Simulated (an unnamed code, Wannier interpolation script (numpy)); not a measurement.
# 2H NiSe2 monolayer: spin Hall conductivity from Wannier functions, part 2 of 2

Aim: the intrinsic spin Hall conductivity of 2H NiSe2 monolayer and its change with filling.

unnamed code; PBE, plane waves, spinors with spin–orbit coupling; Wannier interpolation.

So far. Step 5 (Topological invariants): The lowest 50 bands and the next ones touch, or come too close for this mesh to tell, so no index of the whole zone is read. Step 6 (Wannier functions): The run wrote the overlaps, projections and energies for the next step.

### 7. Sums over the zone

Level of this step: Wannier interpolation of PBE plane-wave DFT on spinors with spin-orbit coupling, PAW potentials; rigid bands, intrinsic parts (Wannier interpolation script (numpy)).

The spin Berry curvature peaks sharply where spin–orbit coupling splits states near the Fermi energy, so the sum is repeated on finer meshes, and a temperature smooths the occupation step.

A script picks the subspace from the projections, lowers the spread by a short descent, and takes spin and orbital operators from the orthonormalised projections. Pairs of states closer than 0.02 eV are damped in the spin and orbital sums (the key broadening serves the optics alone). Meshes are rounded to multiples of the Wannier mesh, and the results are averaged over the point group, which imposes its zeros and equalities. The tops of the windows are set anew from the energies on the Wannier mesh. The cell holds 16.2 Å along the normal, vacuum included. Logs give S/cm of that cell; tables and results give the sheet's conductance, and components with a current or field along the normal have no meaning.

berry.in

```
seed = w
model = projections
fermi_energy = 0.85039
temperature = 100
threads = 4
electrons = 22
meshes = 55 55 1  115 115 1  170 170 1
reduce_mesh = true
outer_window = -14.94 10.89
frozen_window = -14.94 3.85
subspace_iterations = 15
spread_steps = 150
start = atomic
broadening = 0.1
plane = -0.5 -0.5 -0.0  1 0 0  0 1 0
plane_points = 61
node_window = 0.2
node_mesh = 14
bands_file = bands.tsv
path = 0 0 0  0.5 0 0  0.33333333 0.33333333 0  0 0 0
check_window = 1.5
```

Command:

```sh
> python berry.py berry.in
```

Log:

```text
Wannier interpolation of Berry-phase quantities

 bands 76, functions 28, k-points 25 (5 5 1), neighbours 8
 states in the outer window: 44 to 46; frozen: 26 to 26
 subspace: Omega_I = 29.5141 A^2 after 15 iterations; least singular value of the projections 3.93e-01; spread descent 85 steps; share on the trial orbitals 0.9881
 total spread 35.5597 A^2
   n      centre (A)                     spread (A^2)
   1    0.0000   -0.0003    8.0800     3.5019
   2    0.0000   -0.0003    8.0800     3.5019
   3    0.0000    0.0003    8.0800     0.5273
   4    0.0000    0.0003    8.0800     0.5273
   5    0.0000   -0.0062    8.0800     0.5030
   6    0.0000   -0.0062    8.0800     0.5030
[...]
sums are averaged over 24 operations of the point group (12 with time reversal)
 Fermi level of the model for 22 electrons at 100 K: 0.8672 eV (+17 meV from the typed one)

 bands on the path within 1.5 eV of the Fermi level: miss against the run's own, r.m.s. 9.3 meV, largest 34 meV (704 levels)
 model ready after 2 s

 anomalous Hall conductivity at the Fermi level (S/cm)
   mesh            T = 0: yz          zx          xy    |  T: yz          zx          xy       seconds   points summed
   55   55    1          0.0         0.0         0.0  |         0.0         0.0         0.0       1.0      3025
  115  115    1          0.0         0.0         0.0  |         0.0         0.0         0.0       0.5      1400
  170  170    1          0.0         0.0         0.0  |         0.0         0.0         0.0       1.0      2850
 mesh 55 55 1: spin Hall z:xy x:yz y:zx     164.4      -3.9      38.8; orbital     685.5    -143.3    -118.4; Nernst   0.000   0.000   0.000
 mesh 115 115 1: spin Hall z:xy x:yz y:zx     166.9      -3.9      40.8; orbital     685.1    -143.1    -117.3; Nernst   0.000   0.000   0.000
 mesh 170 170 1: spin Hall z:xy x:yz y:zx     168.0      -3.9      41.1; orbital     685.1    -143.0    -117.2; Nernst   0.000   0.000   0.000
 largest part removed by the averaging on the shifted mesh 55 55 1 (noise of model and mesh): ahc 1, shc 2, ohc 5

 at the Fermi level, T = 100 K: states below 21.999, density of states 3.128 /eV a cell
[...]
plasma energies xx yy zz (eV):    2.311    2.311    0.000
[...]
spin Hall conductivity ((hbar/e) S/cm); rows current, columns field
   x         0.0        0.0        0.0
             0.0        0.0       -3.9
             0.0      -41.1        0.0
   y         0.0        0.0        3.9
             0.0        0.0        0.0
            41.1        0.0        0.0
   z         0.0      168.0        0.0
          -168.0        0.0        0.0
             0.0        0.0        0.0
 orbital (atom-centred) Hall conductivity ((hbar/e) S/cm); rows current, columns field
   x         0.0        0.0        0.0
             0.0        0.0     -143.0
             0.0      117.2        0.0
   y         0.0        0.0      143.0
             0.0        0.0        0.0
          -117.2        0.0        0.0
   z         0.0      685.1        0.0
          -685.1        0.0        0.0
             0.0        0.0        0.0
[...]
curvature map on 61 x 61 points: largest |Omega| x y z (A^2)        0.0        0.0       49.8

 touching points of neighbouring bands within 0.2 eV: 3 found (0 s; the search isn't exhaustive)
    k (fractional)              lower band  E-EF (eV)  Chern number
   0.0000   0.0871   0.0000       19       0.121 line or unresolved
  -0.1473   0.1493   0.0000       21       0.026 line or unresolved
   0.1516  -0.1538   0.0000       21       0.002 line or unresolved

 done after 7 s
```

Wall time 7.3 s (4 threads of Arm Neoverse V2, shared host); peak memory 0.15 GiB; 15 s of CPU time.

The model follows the run's bands within 1.5 eV of the Fermi energy to 9.3 meV r.m.s. and 34 meV at worst, inside the 50 and 400 meV that were set as limits.

Wannier model against the run's bands. Electronic bands along the path, in eV, zero at the Fermi level of the self-consistent run; # counts the bands kept:

| point | #15 | #16 | #17 | #18 | #19 | #20 | #21 | #22 |
| --- | --- | --- | --- | --- | --- | --- | --- | --- |
| Γ | 0.52 | 0.52 | 0.62 | 0.62 | 0.70 | 0.70 | 1.02 | 1.02 |
| 0.53 of the way | -1.03 | -1.03 | -0.58 | -0.58 | 0.32 | 0.32 | 0.92 | 0.92 |
| M | -1.66 | -1.66 | -1.35 | -1.35 | 0.90 | 0.90 | 1.21 | 1.21 |
| 0.47 of the way | -1.97 | -1.87 | -1.22 | -1.07 | 0.30 | 0.33 | 1.28 | 1.30 |
| K | -2.15 | -2.02 | -1.14 | -0.98 | -0.17 | -0.14 | 1.39 | 1.41 |
| 0.53 of the way | -1.07 | -1.01 | -0.78 | -0.72 | 0.09 | 0.15 | 0.83 | 0.83 |
| Γ | 0.52 | 0.52 | 0.62 | 0.62 | 0.70 | 0.70 | 1.02 | 1.02 |

The same for DFT:

| point | #15 | #16 | #17 | #18 | #19 | #20 | #21 | #22 |
| --- | --- | --- | --- | --- | --- | --- | --- | --- |
| Γ | 0.52 | 0.52 | 0.62 | 0.62 | 0.70 | 0.70 | 1.02 | 1.02 |
| M | -1.67 | -1.67 | -1.36 | -1.36 | 0.92 | 0.92 | 1.22 | 1.22 |
| K | -2.15 | -2.02 | -1.13 | -0.97 | -0.16 | -0.13 | 1.38 | 1.41 |
| Γ | 0.52 | 0.52 | 0.62 | 0.62 | 0.70 | 0.70 | 1.02 | 1.02 |

On the meshes from coarse to fine the spin Hall component z:xy at 100 K reads 0.686, 0.696 and 0.701 (hbar/e) e²/h. The last step changes it by under 1 %, so at the Fermi energy the sum has settled for this model.

T = 100 K, mesh [170, 170, 1]. The spin Hall conductivity, z:xy by shift of the Fermi energy, zero at the neutral filling:

| shift of the Fermi energy (eV) | spin Hall conductivity, z:xy ((hbar/e) e²/h) |
| --- | --- |
| -1.50 | 0.31 |
| -1.40 | 0.305 |
| -1.35 | 0.21 |
| -1.25 | 0.07 |
| -1.20 | 0.032 |
| -1.10 | -0.003 |
| -1.00 | -0.028 |
| -0.95 | -0.018 |
| -0.85 | 0.047 |
| -0.75 | 0.111 |
| -0.70 | 0.098 |
| -0.60 | 0.128 |
| -0.55 | 0.135 |
| -0.45 | 0.138 |
| -0.35 | 0.138 |
| -0.30 | 0.143 |
| -0.20 | 0.187 |
| -0.10 | 0.413 |
| -0.05 | 0.617 |
| 0.00 | 0.701 |
| 0.05 | 0.657 |
| 0.10 | 0.654 |
| 0.20 | 0.739 |
| 0.30 | 0.78 |
| 0.35 | 0.839 |
| 0.45 | 1.08 |
| 0.55 | 0.919 |
| 0.60 | 0.879 |
| 0.70 | 0.981 |
| 0.75 | 0.99 |
| 0.85 | 0.93 |
| 0.95 | 0.148 |
| 1.00 | 0.029 |
| 1.10 | 0.006 |
| 1.20 | -0.005 |
| 1.25 | -0.01 |
| 1.35 | -0.012 |
| 1.40 | -0.007 |
| 1.50 | -0.006 |

Sign(Ω) log10(1 + |Ω|/Å²), Ω along z of the filled states over k along [1.0, 0.0, 0.0] and k along [0.0, 1.0, 0.0].

Ten even steps from '0' (-0.97) to '9' (0.97), each cell a mean:
```
456677788777665433322222223334
345567788877665433322233322233
334456677777655433322233332223
233445566666655443222233333222
222344544322345443222233333322
112234553110124554321123333332
111235676354453676432112222222
222235885540013658863222222222
222235896774545586886432233333
333334685883544558758643333333
444444566664554555656654444444
555555543343444544533334555555
666666653142144554611413566666
666667765311314454522301467777
777777777631143689954411467777
777777788765323645546323467888
766666678876544578988644567788
776666667777655456776554556777
777666667777655443333334455667
677766667776665443222223345566
667776667776665433221112234456
566677777776665433222112223345
```
Columns: k along [1.0, 0.0, 0.0] from -0.5 to 0.5; rows upwards: k along [0.0, 1.0, 0.0] from -0.5 to 0.5.

### 8. A changed input

The frozen window is ended under the Fermi energy on purpose, to show what it protects.

berry.in

```
seed = w
model = projections
fermi_energy = 0.85039
temperature = 100
threads = 4
electrons = 22
meshes = 55 55 1  115 115 1
reduce_mesh = true
outer_window = -14.94 10.89
subspace_iterations = 15
spread_steps = 150
start = atomic
broadening = 0.1
frozen_window = -14.94 0.35
bands_file = bands.tsv
path = 0 0 0  0.5 0 0  0.33333333 0.33333333 0  0 0 0
check_window = 1.5
```

Command:

```sh
> python berry.py berry.in
```

Log:

```text
Wannier interpolation of Berry-phase quantities

 bands 76, functions 28, k-points 25 (5 5 1), neighbours 8
 states in the outer window: 44 to 46; frozen: 18 to 22
 subspace: Omega_I = 28.1945 A^2 after 15 iterations; least singular value of the projections 3.93e-01; spread descent 81 steps; share on the trial orbitals 0.9894
 total spread 33.9987 A^2
   n      centre (A)                     spread (A^2)
   1    0.0000   -0.0006    8.0800     3.4470
   2    0.0000   -0.0006    8.0800     3.4470
   3    0.0000    0.0001    8.0800     0.5280
   4    0.0000    0.0001    8.0800     0.5280
   5    0.0000   -0.0006    8.0800     0.4745
   6    0.0000   -0.0006    8.0800     0.4745
[...]
sums are averaged over 24 operations of the point group (12 with time reversal)
 Fermi level of the model for 22 electrons at 100 K: 1.0524 eV (+202 meV from the typed one)

 bands on the path within 1.5 eV of the Fermi level: miss against the run's own, r.m.s. 92.2 meV, largest 270 meV (672 levels)
 model ready after 2 s

 anomalous Hall conductivity at the Fermi level (S/cm)
   mesh            T = 0: yz          zx          xy    |  T: yz          zx          xy       seconds   points summed
   55   55    1          0.0         0.0         0.0  |         0.0         0.0         0.0       1.0      3025
  115  115    1          0.0         0.0         0.0  |         0.0         0.0         0.0       0.5      1400
 mesh 55 55 1: spin Hall z:xy x:yz y:zx     177.7      -2.1      36.4; orbital     674.5    -122.1    -107.0; Nernst   0.000   0.000   0.000
 mesh 115 115 1: spin Hall z:xy x:yz y:zx     177.6      -2.3      36.9; orbital     673.0    -121.7    -106.8; Nernst   0.000   0.000   0.000
 largest part removed by the averaging on the shifted mesh 55 55 1 (noise of model and mesh): ahc 0, shc 2, ohc 2

 at the Fermi level, T = 100 K: states below 22.000, density of states 2.391 /eV a cell
[...]
plasma energies xx yy zz (eV):    2.025    2.025    0.000
[...]
spin Hall conductivity ((hbar/e) S/cm); rows current, columns field
   x         0.0        0.0        0.0
             0.0        0.0       -2.3
             0.0      -36.9        0.0
   y         0.0        0.0        2.3
             0.0        0.0        0.0
            36.9        0.0        0.0
   z         0.0      177.6        0.0
          -177.6        0.0        0.0
             0.0        0.0        0.0
 orbital (atom-centred) Hall conductivity ((hbar/e) S/cm); rows current, columns field
   x         0.0        0.0        0.0
             0.0        0.0     -121.7
             0.0      106.8        0.0
   y         0.0        0.0      121.7
             0.0        0.0        0.0
          -106.8        0.0        0.0
   z         0.0      673.0        0.0
          -673.0        0.0        0.0
             0.0        0.0        0.0
[...]
done after 4 s
```

The job ended after 4.2 s (4 threads; peak memory 0.15 GiB).

Read from the output:

```yaml
gauge_invariant_spread: 28.19 Å²
miss_along_the_path_near_the_fermi_energy_r_m_s: 0.09220 eV
miss_along_the_path_near_the_fermi_energy_largest: 0.2704 eV
total_spread: 34.00 Å²
```

The miss along the path goes from 9.3 to 92 meV r.m.s. This model isn't held to the run's states at the Fermi energy, so its sums don't count.

### 9. A variant

One choice of the model is changed to see whether the results hang on it: a higher frozen window.

Changes to berry.in since step 8:

```diff
@@ -13,3 +13,3 @@
 broadening = 0.1
-frozen_window = -14.94 0.35
+frozen_window = -14.94 4.18
 bands_file = bands.tsv
```

Command:

```sh
> python berry.py berry.in
```

Log:

```text
Wannier interpolation of Berry-phase quantities

 bands 76, functions 28, k-points 25 (5 5 1), neighbours 8
 states in the outer window: 44 to 46; frozen: 26 to 26
 subspace: Omega_I = 29.5141 A^2 after 15 iterations; least singular value of the projections 3.93e-01; spread descent 85 steps; share on the trial orbitals 0.9881
 total spread 35.5597 A^2
   n      centre (A)                     spread (A^2)
   1    0.0000   -0.0003    8.0800     3.5019
   2    0.0000   -0.0003    8.0800     3.5019
   3    0.0000    0.0003    8.0800     0.5273
   4    0.0000    0.0003    8.0800     0.5273
   5    0.0000   -0.0062    8.0800     0.5030
   6    0.0000   -0.0062    8.0800     0.5030
[...]
sums are averaged over 24 operations of the point group (12 with time reversal)
 Fermi level of the model for 22 electrons at 100 K: 0.8682 eV (+18 meV from the typed one)

 bands on the path within 1.5 eV of the Fermi level: miss against the run's own, r.m.s. 9.3 meV, largest 34 meV (704 levels)
 model ready after 2 s

 anomalous Hall conductivity at the Fermi level (S/cm)
   mesh            T = 0: yz          zx          xy    |  T: yz          zx          xy       seconds   points summed
   55   55    1          0.0         0.0         0.0  |         0.0         0.0         0.0       1.0      3025
  115  115    1          0.0         0.0         0.0  |         0.0         0.0         0.0       0.5      1400
 mesh 55 55 1: spin Hall z:xy x:yz y:zx     165.1      -4.0      38.7; orbital     686.8    -142.7    -116.3; Nernst   0.000   0.000   0.000
 mesh 115 115 1: spin Hall z:xy x:yz y:zx     167.3      -3.9      40.7; orbital     686.3    -142.5    -115.3; Nernst   0.000   0.000   0.000
 largest part removed by the averaging on the shifted mesh 55 55 1 (noise of model and mesh): ahc 1, shc 2, ohc 6

 at the Fermi level, T = 100 K: states below 22.002, density of states 3.106 /eV a cell
[...]
plasma energies xx yy zz (eV):    2.239    2.239    0.000
[...]
spin Hall conductivity ((hbar/e) S/cm); rows current, columns field
   x         0.0        0.0        0.0
             0.0        0.0       -3.9
             0.0      -40.7        0.0
   y         0.0        0.0        3.9
             0.0        0.0        0.0
            40.7        0.0        0.0
   z         0.0      167.3        0.0
          -167.3        0.0        0.0
             0.0        0.0        0.0
 orbital (atom-centred) Hall conductivity ((hbar/e) S/cm); rows current, columns field
   x         0.0        0.0        0.0
             0.0        0.0     -142.5
             0.0      115.3        0.0
   y         0.0        0.0      142.5
             0.0        0.0        0.0
          -115.3        0.0        0.0
   z         0.0      686.3        0.0
          -686.3        0.0        0.0
             0.0        0.0        0.0
[...]
done after 4 s
```

The job ended after 4.2 s (4 threads; peak memory 0.15 GiB).

Numbers from this step:

| Item | Value |
| --- | --- |
| gauge-invariant spread | 29.51 Å² |
| miss along the path near the Fermi energy, r.m.s. | 0.009311 eV |
| miss along the path near the Fermi energy, largest | 0.03415 eV |
| total spread | 35.56 Å² |

On the same mesh the spin Hall value goes from 0.696 to 0.698 (hbar/e) e²/h, a change of 0.26 %, so on this mesh it hardly hangs on this choice.

### 10. A check by hand

The log gives 168.0 (ħ/e) × S/cm for a cell 16.16 Å high. A sheet's conductance is that value times the height: 168.0 S/cm × 16.16×10⁻⁸ cm = 2.715×10⁻⁵ S. One quantum is e²/h = 3.874×10⁻⁵ S, so the sheet carries 0.701 (ħ/e) × e²/h, whatever the vacuum.

### 11. Summary of results

```
spin Hall conductivity z:xy (spin:current,field) at 100 K                       : 0.701 (hbar/e) e²/h
orbital Hall conductivity z:xy at 100 K, atom-centred L of all projected shells : 2.86 (hbar/e) e²/h
Wannier functions                                                               : 28, miss along the path 9.3 meV r.m.s. near the Fermi energy
```

What this shows: The spin Hall conductivity z:xy is 0.701 (hbar/e) e²/h. Within ±1.0 eV this spin Hall component is largest in size, about 1.1, with the Fermi energy shifted by 0.45 eV; away from zero shift the mesh wasn't checked. The curvature on the map reaches about 50 Å². Only the intrinsic part is computed; wherever there are carriers, scattering adds side-jump and skew parts of either sign.

[Logs and program files are shortened in this print: banners, set-up blocks, solver, clock and traceback lines can be left out without a mark of their own.]

[Logs are printed without paths, hosts, clocks, repeated set-up lines and the standing remarks that a program may print on its own settings, such as how far it seeks lower states.]

[Hosts, paths, dates, database ids (printed as entryN), source tags and the programs' standing remarks are cut or masked in the printed files.]

[Where a cell is said to come from a database of computed structures, the database is the Materials Project.]

[Lattice constants of own cells that a recipe calls measured were typed without a cited source.]
